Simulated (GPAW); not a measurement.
**Screening of a field by 2H-VS2 monolayer**

Wanted: the out-of-plane polarisability of 2H-VS2 monolayer.

Calculated with GPAW 26.7.0; GPAW, PAW setups; layer in a repeated cell with vacuum, relaxation of atoms and in-plane cell, in the first sound run; inputs show where later runs differ.

**1. The starting structure**

The cell holds 3 atoms: 2 S and 1 V. Cell: a = 3.170 Å, b = 3.170 Å, c = 21.248 Å, α = 90.0°, β = 90.0°, γ = 120.0°. Vacuum lies along c.

**2. Relaxing the atoms**

The atoms are relaxed first, since the surface dipole, and with it the work function, follows the positions of the outer layers.

Input file run.py:

```python
import json
import numpy as np
from ase import Atoms
from ase.filters import FrechetCellFilter
from ase.optimize import BFGS
from gpaw import GPAW, PW

slab = Atoms(
    ['S', 'V', 'S'],
    positions=[
        [-0.00000, 1.83020, 9.00000],
        [0.00000, 0.00000, 10.62425],
        [-0.00000, 1.83020, 12.24849]],
    cell=[[3.17, 0.0, 0.0], [-1.585, 2.7453, 0.0], [0.0, 0.0, 21.2485]],
    pbc=[True, True, True],
    magmoms=[0.0, 1.0, 0.0])

slab.calc = GPAW(mode=PW(600), xc='PBE', kpts={'size': (12, 12, 1), 'gamma': True},
                 occupations={'name': 'fermi-dirac', 'width': 0.05}, nbands='160%',
                 convergence={'density': 1e-05}, maxiter=200,
                 symmetry={'tolerance': 1e-3}, txt='slab.txt')
result = {}
# The in-plane cell is free; stress needs a cell that repeats along all three vectors
path = []
opt = BFGS(FrechetCellFilter(slab, mask=[1, 1, 0, 0, 0, 1]), maxstep=0.2)
opt.attach(lambda: path.append((slab.get_potential_energy(), slab.positions.tolist(), slab.get_forces().tolist())))
result['relaxed'] = bool(opt.run(fmax=0.02, steps=45))
result['path'] = path
result['cell'] = slab.cell.tolist()
print('in-plane lattice', slab.cell.cellpar().round(4)[[0, 1, 5]])
energy = slab.get_potential_energy()
fermi = slab.calc.get_fermi_level()
v = slab.calc.get_electrostatic_potential().mean((0, 1)) - fermi
n = slab.calc.get_pseudo_density().mean((0, 1))
L = slab.cell[2, 2]
z = np.arange(len(v)) * L / len(v)
low, high = slab.positions[:, 2].min(), slab.positions[:, 2].max()
below, above = np.interp([low - 6.8, high + 6.8], z, v)
slopes = [np.interp(x, z, np.gradient(v, z)) for x in (low - 6.8, high + 6.8)]
eps = np.array([[slab.calc.get_eigenvalues(k, s) for k in range(len(slab.calc.get_ibz_k_points()))]
                for s in range(slab.calc.get_number_of_spins())]) - fermi
top, bottom = eps[eps < 0].max(), eps[eps > 0].min()
dipole = slab.get_dipole_moment()[2]
print(f'energy {energy:.4f} eV, Fermi level {fermi:.4f} eV, dipole {dipole:.5f} e A')
print(f'potential 6.8 A off the faces, from the Fermi level: lower {below:.4f} eV, upper {above:.4f} eV')
print(f'slope of the potential there: lower {slopes[0]:.5f}, upper {slopes[1]:.5f} eV/A')
print(f'nearest levels on the mesh: {top:.4f} and {bottom:.4f} eV')
print('magnetic moment', round(slab.get_magnetic_moment(), 3))
result.update(energy=energy, fermi=fermi, dipole=dipole, below=below, above=above, slopes=slopes, edges=[top, bottom],
              z=z.tolist(), v=v.tolist(), n=n.tolist(), positions=slab.positions.tolist(),
              forces=slab.get_forces(apply_constraint=False).tolist(), moments=slab.get_magnetic_moments().tolist())
json.dump(result, open('result.json', 'w'))
```

Started as:

```bash
$ OMP_NUM_THREADS=1 OPENBLAS_NUM_THREADS=1 python run.py
```

Log:

```text
Step          Energy          fmax
BFGS:    0      -19.090231        1.748368
BFGS:    1      -19.172158        1.431637
BFGS:    2      -19.308592        0.359919
BFGS:    3      -19.315694        0.217897
BFGS:    4      -19.317428        0.186465
BFGS:    5      -19.323461        0.008116
in-plane lattice [  3.1856   3.1856 120.    ]
energy -19.3204 eV, Fermi level -2.5154 eV, dipole -0.00006 e A
potential 6.8 A off the faces, from the Fermi level: lower 5.9489 eV, upper 5.9492 eV
slope of the potential there: lower -0.00005, upper -0.00008 eV/A
nearest levels on the mesh: -0.0330 and 0.0145 eV
magnetic moment 0.955
```

The job ended after 9.4 min (1 thread of Arm Neoverse V2, shared host; peak memory 0.54 GiB).

Numbers from this step:

```
dipole along the normal                    : -5.88e-5 e·Å
levels nearest the Fermi level on the mesh : -0.03304, 0.01452 eV from the Fermi level
site moments                               : -0.03551, 0.8677, -0.03551 μB
sum of the site moments                    : 0.7966 μB
```

Electrostatic potential energy of an electron (without an applied field's), less the Fermi level, planar mean against z:

| z (Å) | electrostatic potential energy of an electron (without an applied field's), less the Fermi level, planar mean (eV) |
| --- | --- |
| 0 | 5.95 |
| 1 | 5.95 |
| 2 | 5.95 |
| 3 | 5.95 |
| 4 | 5.95 |
| 5 | 5.95 |
| 6 | 5.95 |
| 7 | 5.88 |
| 8 | 4.49 |
| 9 | -16.5 |
| 10 | -5.64 |
| 11 | -9.61 |
| 12 | -17.1 |
| 13 | 2.76 |
| 14 | 5.81 |
| 15 | 5.94 |
| 16 | 5.95 |
| 17 | 5.95 |
| 18 | 5.95 |
| 19 | 5.95 |
| 20 | 5.95 |
| 21 | 5.95 |

The pseudo valence density, planar mean by z:

z (Å), pseudo valence density, planar mean (e/Å³) and a bar:
```
      6.0       0.00 
      6.5       0.00 
      7.0       0.00 
      7.5       0.02 
      8.0       0.08 ##
      8.5       0.29 ######
      9.0       0.39 ########
      9.5       0.49 ##########
     10.0       0.49 ##########
     10.5       1.54 ##############################
     11.0       0.88 #################
     11.5       0.46 #########
     12.0       0.43 ########
     12.5       0.39 ########
     13.0       0.17 ###
     13.5       0.04 #
     14.0       0.01 
     14.5       0.00 
     15.0       0.00 
     15.5       0.00
```

Site moment by atom:

| atom | site moment (μB) |
| --- | --- |
| S1 | -0.036 |
| V2 | 0.868 |
| S3 | -0.036 |

The relaxation lowered the energy of the cell by 0.232 eV (energies extrapolated to zero smearing; the optimiser's log prints free energies). The largest force left on a free atom is 0.0081 eV/Å.

**3. Plane waves, PBE**

With the geometry fixed, the planar mean of the potential gives the vacuum level on each side.

This step: GPAW, PAW setups; slab in vacuum (GPAW 26.7.0).

The cell differs from the one that the last finished run ended in (c 21.248 → 20.990 Å).

Changes to run.py since step 2:

```diff
@@ -3,4 +3,2 @@
 from ase import Atoms
-from ase.filters import FrechetCellFilter
-from ase.optimize import BFGS
 from gpaw import GPAW, PW
@@ -10,22 +8,15 @@
     positions=[
-        [-0.00000, 1.83020, 9.00000],
-        [0.00000, 0.00000, 10.62425],
-        [-0.00000, 1.83020, 12.24849]],
-    cell=[[3.17, 0.0, 0.0], [-1.585, 2.7453, 0.0], [0.0, 0.0, 21.2485]],
-    pbc=[True, True, True],
+        [-0.00000, 1.83924, 9.00000],
+        [0.00000, 0.00000, 10.49481],
+        [-0.00000, 1.83924, 11.98960]],
+    cell=[[3.18565, 0.0, 0.0], [-1.59282, 2.75885, 0.0], [0.0, 0.0, 20.9896]],
+    pbc=[True, True, False],
     magmoms=[0.0, 1.0, 0.0])
 
-slab.calc = GPAW(mode=PW(600), xc='PBE', kpts={'size': (12, 12, 1), 'gamma': True},
+slab.calc = GPAW(mode=PW(400), xc='PBE', kpts={'size': (12, 12, 1), 'gamma': True},
                  occupations={'name': 'fermi-dirac', 'width': 0.05}, nbands='160%',
                  convergence={'density': 1e-05}, maxiter=200,
+                 poissonsolver={'dipolelayer': 'xy'},
                  symmetry={'tolerance': 1e-3}, txt='slab.txt')
 result = {}
-# The in-plane cell is free; stress needs a cell that repeats along all three vectors
-path = []
-opt = BFGS(FrechetCellFilter(slab, mask=[1, 1, 0, 0, 0, 1]), maxstep=0.2)
-opt.attach(lambda: path.append((slab.get_potential_energy(), slab.positions.tolist(), slab.get_forces().tolist())))
-result['relaxed'] = bool(opt.run(fmax=0.02, steps=45))
-result['path'] = path
-result['cell'] = slab.cell.tolist()
-print('in-plane lattice', slab.cell.cellpar().round(4)[[0, 1, 5]])
 energy = slab.get_potential_energy()
```

Log:

```text
energy -19.2808 eV, Fermi level -2.4738 eV, dipole 0.00008 e A
potential 6.8 A off the faces, from the Fermi level: lower 5.9510 eV, upper 5.9500 eV
slope of the potential there: lower 0.00001, upper -0.00001 eV/A
nearest levels on the mesh: -0.0315 and 0.0161 eV
magnetic moment 0.954
```

Run time: 49 s. Hardware: 1 thread; peak memory 0.23 GiB.

This step gave:

- dipole along the normal: 7.51e-5 e·Å
- levels nearest the Fermi level on the mesh: -0.03151, 0.01609 eV from the Fermi level
- upper work function: 5.950 eV
- lower work function: 5.951 eV
- site moments: -0.03536, 0.8659, -0.03536 μB
- sum of the site moments: 0.7952 μB

Electrostatic potential energy of an electron (without an applied field's), less the Fermi level, planar mean against z:

z (Å), electrostatic potential energy of an electron (without an applied field's), less the Fermi level, planar mean (eV) and a bar from the least value:
```
        0        6.0 ##############################
        1        6.0 ##############################
        2        6.0 ##############################
        3        6.0 ##############################
        4        6.0 ##############################
        5        6.0 ##############################
        6        5.9 ##############################
        7        5.9 ##############################
        8        3.7 ###########################
        9      -18.4 
       10       -7.4 ##############
       11       -7.2 ##############
       12      -18.4 
       13        3.8 ###########################
       14        5.9 ##############################
       15        5.9 ##############################
       16        5.9 ##############################
       17        5.9 ##############################
       18        5.9 ##############################
       19        5.9 ##############################
       20        5.9 ##############################
```

Table of pseudo valence density, planar mean by z:

| z (Å) | pseudo valence density, planar mean (e/Å³) |
| --- | --- |
| 5 | 1.2e-5 |
| 6 | 2.3e-4 |
| 7 | 0.00530 |
| 8 | 0.122 |
| 9 | 0.389 |
| 10 | 0.656 |
| 11 | 0.644 |
| 12 | 0.388 |
| 13 | 0.118 |
| 14 | 0.00515 |
| 15 | 2.2e-4 |
| 16 | 1.1e-5 |

The potential is flat to 9.0e-6 eV/Å where it is read, so the vacuum is wide enough.

**4. In a field**

A uniform field along the normal polarises the slab; the atoms stay fixed, so this is the electronic response alone.

Changes to run.py since step 3:

```diff
@@ -4,2 +4,3 @@
 from gpaw import GPAW, PW
+from gpaw.external import ConstantElectricField
 
@@ -19,2 +20,3 @@
                  poissonsolver={'dipolelayer': 'xy'},
+                 external=ConstantElectricField(-0.2, [0, 0, 1]),
                  symmetry={'tolerance': 1e-3}, txt='slab.txt')
```

Log:

```text
energy -19.2857 eV, Fermi level -2.4752 eV, dipole -0.04916 e A
potential 6.8 A off the faces, from the Fermi level: lower 5.4463 eV, upper 6.4585 eV
slope of the potential there: lower 0.00001, upper -0.00001 eV/A
nearest levels on the mesh: -0.0313 and 0.0163 eV
magnetic moment 0.954
```

Run time: 3.8 min. Hardware: 1 thread; peak memory 0.4 GiB.

Numbers from this step:

```
dipole along the normal                                         : -0.04916 e·Å
levels nearest the Fermi level on the mesh                      : -0.03126, 0.01627 eV from the Fermi level
site moments                                                    : -0.03468, 0.8658, -0.03599 μB
sum of the site moments                                         : 0.7951 μB
potential below the slab, the applied field's own ramp left out : 5.446 eV from the Fermi level
potential above the slab, the applied field's own ramp left out : 6.459 eV from the Fermi level
```

Table of electrostatic potential energy of an electron (without an applied field's), less the Fermi level, planar mean by z:

| z (Å) | electrostatic potential energy of an electron (without an applied field's), less the Fermi level, planar mean (eV) |
| --- | --- |
| 0.0 | 5.95 |
| 0.5 | 5.45 |
| 1.0 | 5.45 |
| 1.5 | 5.45 |
| 2.0 | 5.45 |
| 2.5 | 5.45 |
| 3.0 | 5.45 |
| 3.5 | 5.45 |
| 4.0 | 5.45 |
| 4.5 | 5.45 |
| 5.0 | 5.45 |
| 5.5 | 5.45 |
| 6.0 | 5.44 |
| 6.5 | 5.43 |
| 7.0 | 5.36 |
| 7.5 | 5.02 |
| 8.0 | 3.29 |
| 8.5 | -4.43 |
| 9.0 | -18.7 |
| 9.5 | -7.12 |
| 10.0 | -7.51 |
| 10.5 | -14.6 |
| 11.0 | -7.15 |
| 11.5 | -6.94 |
| 12.0 | -18.1 |
| 12.5 | -3.38 |
| 13.0 | 4.25 |
| 13.5 | 6.00 |
| 14.0 | 6.36 |
| 14.5 | 6.44 |
| 15.0 | 6.45 |
| 15.5 | 6.46 |
| 16.0 | 6.46 |
| 16.5 | 6.46 |
| 17.0 | 6.46 |
| 17.5 | 6.46 |
| 18.0 | 6.46 |
| 18.5 | 6.46 |
| 19.0 | 6.46 |
| 19.5 | 6.46 |
| 20.0 | 6.46 |
| 20.5 | 6.46 |

The dipole is now -0.0492 e Å, against 7.5e-5 in the run without a field.

**5. In a field**

Changes to run.py since step 4:

```diff
@@ -20,3 +20,3 @@
                  poissonsolver={'dipolelayer': 'xy'},
-                 external=ConstantElectricField(-0.2, [0, 0, 1]),
+                 external=ConstantElectricField(-0.1, [0, 0, 1]),
                  symmetry={'tolerance': 1e-3}, txt='slab.txt')
```

Log:

```text
energy -19.2820 eV, Fermi level -2.4742 eV, dipole -0.02458 e A
potential 6.8 A off the faces, from the Fermi level: lower 5.6979 eV, upper 6.2039 eV
slope of the potential there: lower 0.00001, upper -0.00001 eV/A
nearest levels on the mesh: -0.0314 and 0.0162 eV
magnetic moment 0.954
```

The job ended after 3.6 min (1 thread; peak memory 0.4 GiB).

This step gave:

- dipole along the normal: -0.02458 e·Å
- levels nearest the Fermi level on the mesh: -0.03140, 0.01618 eV from the Fermi level
- site moments: -0.03502, 0.8659, -0.03568 μB
- sum of the site moments: 0.7952 μB
- potential below the slab, the applied field's own ramp left out: 5.698 eV from the Fermi level
- potential above the slab, the applied field's own ramp left out: 6.204 eV from the Fermi level

The electrostatic potential energy of an electron (without an applied field's), less the Fermi level, planar mean by z:

| z (Å) | electrostatic potential energy of an electron (without an applied field's), less the Fermi level, planar mean (eV) |
| --- | --- |
| 0.0 | 5.95 |
| 0.5 | 5.70 |
| 1.0 | 5.70 |
| 1.5 | 5.70 |
| 2.0 | 5.70 |
| 2.5 | 5.70 |
| 3.0 | 5.70 |
| 3.5 | 5.70 |
| 4.0 | 5.70 |
| 4.5 | 5.70 |
| 5.0 | 5.70 |
| 5.5 | 5.70 |
| 6.0 | 5.69 |
| 6.5 | 5.68 |
| 7.0 | 5.61 |
| 7.5 | 5.26 |
| 8.0 | 3.51 |
| 8.5 | -4.24 |
| 9.0 | -18.6 |
| 9.5 | -7.03 |
| 10.0 | -7.47 |
| 10.5 | -14.6 |
| 11.0 | -7.19 |
| 11.5 | -7.04 |
| 12.0 | -18.2 |
| 12.5 | -3.57 |
| 13.0 | 4.02 |
| 13.5 | 5.76 |
| 14.0 | 6.11 |
| 14.5 | 6.18 |
| 15.0 | 6.20 |
| 15.5 | 6.20 |
| 16.0 | 6.20 |
| 16.5 | 6.20 |
| 17.0 | 6.20 |
| 17.5 | 6.20 |
| 18.0 | 6.20 |
| 18.5 | 6.20 |
| 19.0 | 6.20 |
| 19.5 | 6.20 |
| 20.0 | 6.20 |
| 20.5 | 6.20 |

The dipole is now -0.0246 e Å, against 7.5e-5 in the run without a field.

**6. In a field**

Changes to run.py since step 5:

```diff
@@ -20,3 +20,3 @@
                  poissonsolver={'dipolelayer': 'xy'},
-                 external=ConstantElectricField(-0.1, [0, 0, 1]),
+                 external=ConstantElectricField(-0.05, [0, 0, 1]),
                  symmetry={'tolerance': 1e-3}, txt='slab.txt')
```

Log:

```text
energy -19.2811 eV, Fermi level -2.4739 eV, dipole -0.01229 e A
potential 6.8 A off the faces, from the Fermi level: lower 5.8241 eV, upper 6.0770 eV
slope of the potential there: lower 0.00001, upper -0.00001 eV/A
nearest levels on the mesh: -0.0314 and 0.0162 eV
magnetic moment 0.954
```

Wall time 3.5 min (1 thread); peak memory 0.4 GiB.

Table of electrostatic potential energy of an electron (without an applied field's), less the Fermi level, planar mean by z:

| z (Å) | electrostatic potential energy of an electron (without an applied field's), less the Fermi level, planar mean (eV) |
| --- | --- |
| 0.0 | 5.95 |
| 0.5 | 5.82 |
| 1.0 | 5.82 |
| 1.5 | 5.82 |
| 2.0 | 5.82 |
| 2.5 | 5.82 |
| 3.0 | 5.82 |
| 3.5 | 5.82 |
| 4.0 | 5.82 |
| 4.5 | 5.82 |
| 5.0 | 5.82 |
| 5.5 | 5.82 |
| 6.0 | 5.82 |
| 6.5 | 5.80 |
| 7.0 | 5.73 |
| 7.5 | 5.38 |
| 8.0 | 3.62 |
| 8.5 | -4.15 |
| 9.0 | -18.5 |
| 9.5 | -6.98 |
| 10.0 | -7.44 |
| 10.5 | -14.6 |
| 11.0 | -7.22 |
| 11.5 | -7.09 |
| 12.0 | -18.3 |
| 12.5 | -3.66 |
| 13.0 | 3.91 |
| 13.5 | 5.63 |
| 14.0 | 5.98 |
| 14.5 | 6.06 |
| 15.0 | 6.07 |
| 15.5 | 6.08 |
| 16.0 | 6.08 |
| 16.5 | 6.08 |
| 17.0 | 6.08 |
| 17.5 | 6.08 |
| 18.0 | 6.08 |
| 18.5 | 6.08 |
| 19.0 | 6.08 |
| 19.5 | 6.08 |
| 20.0 | 6.08 |
| 20.5 | 6.08 |

**7. Field on**

Changes to run.py since step 6:

```diff
@@ -20,3 +20,3 @@
                  poissonsolver={'dipolelayer': 'xy'},
-                 external=ConstantElectricField(-0.05, [0, 0, 1]),
+                 external=ConstantElectricField(0.05, [0, 0, 1]),
                  symmetry={'tolerance': 1e-3}, txt='slab.txt')
```

Log:

```text
energy -19.2811 eV, Fermi level -2.4739 eV, dipole 0.01229 e A
potential 6.8 A off the faces, from the Fermi level: lower 6.0771 eV, upper 5.8240 eV
slope of the potential there: lower 0.00001, upper -0.00001 eV/A
nearest levels on the mesh: -0.0314 and 0.0162 eV
magnetic moment 0.954
```

Elapsed: 3.5 min, on 1 thread; peak memory 0.4 GiB.

The electrostatic potential energy of an electron (without an applied field's), less the Fermi level, planar mean by z:

| z (Å) | electrostatic potential energy of an electron (without an applied field's), less the Fermi level, planar mean (eV) |
| --- | --- |
| 0.0 | 5.95 |
| 0.5 | 6.08 |
| 1.0 | 6.08 |
| 1.5 | 6.08 |
| 2.0 | 6.08 |
| 2.5 | 6.08 |
| 3.0 | 6.08 |
| 3.5 | 6.08 |
| 4.0 | 6.08 |
| 4.5 | 6.08 |
| 5.0 | 6.08 |
| 5.5 | 6.08 |
| 6.0 | 6.07 |
| 6.5 | 6.06 |
| 7.0 | 5.98 |
| 7.5 | 5.62 |
| 8.0 | 3.85 |
| 8.5 | -3.96 |
| 9.0 | -18.3 |
| 9.5 | -6.88 |
| 10.0 | -7.40 |
| 10.5 | -14.6 |
| 11.0 | -7.26 |
| 11.5 | -7.19 |
| 12.0 | -18.5 |
| 12.5 | -3.85 |
| 13.0 | 3.69 |
| 13.5 | 5.39 |
| 14.0 | 5.73 |
| 14.5 | 5.80 |
| 15.0 | 5.82 |
| 15.5 | 5.82 |
| 16.0 | 5.82 |
| 16.5 | 5.82 |
| 17.0 | 5.82 |
| 17.5 | 5.82 |
| 18.0 | 5.82 |
| 18.5 | 5.82 |
| 19.0 | 5.82 |
| 19.5 | 5.82 |
| 20.0 | 5.82 |
| 20.5 | 5.82 |

**8. Field on**

Changes to run.py since step 7:

```diff
@@ -20,3 +20,3 @@
                  poissonsolver={'dipolelayer': 'xy'},
-                 external=ConstantElectricField(0.05, [0, 0, 1]),
+                 external=ConstantElectricField(0.1, [0, 0, 1]),
                  symmetry={'tolerance': 1e-3}, txt='slab.txt')
```

Log:

```text
energy -19.2820 eV, Fermi level -2.4742 eV, dipole 0.02458 e A
potential 6.8 A off the faces, from the Fermi level: lower 6.2040 eV, upper 5.6979 eV
slope of the potential there: lower 0.00001, upper -0.00001 eV/A
nearest levels on the mesh: -0.0314 and 0.0162 eV
magnetic moment 0.954
```

It took 3.3 min on 1 thread; peak memory 0.4 GiB.

(Part 1 of 2 ends here.)

[Logs are printed without paths, hosts, clocks, repeated set-up lines and the standing remarks that a program may print on its own settings, such as how far it seeks lower states.]

[Hosts, paths, dates, database ids (printed as entryN), source tags and the programs' standing remarks are cut or masked in the printed files.]
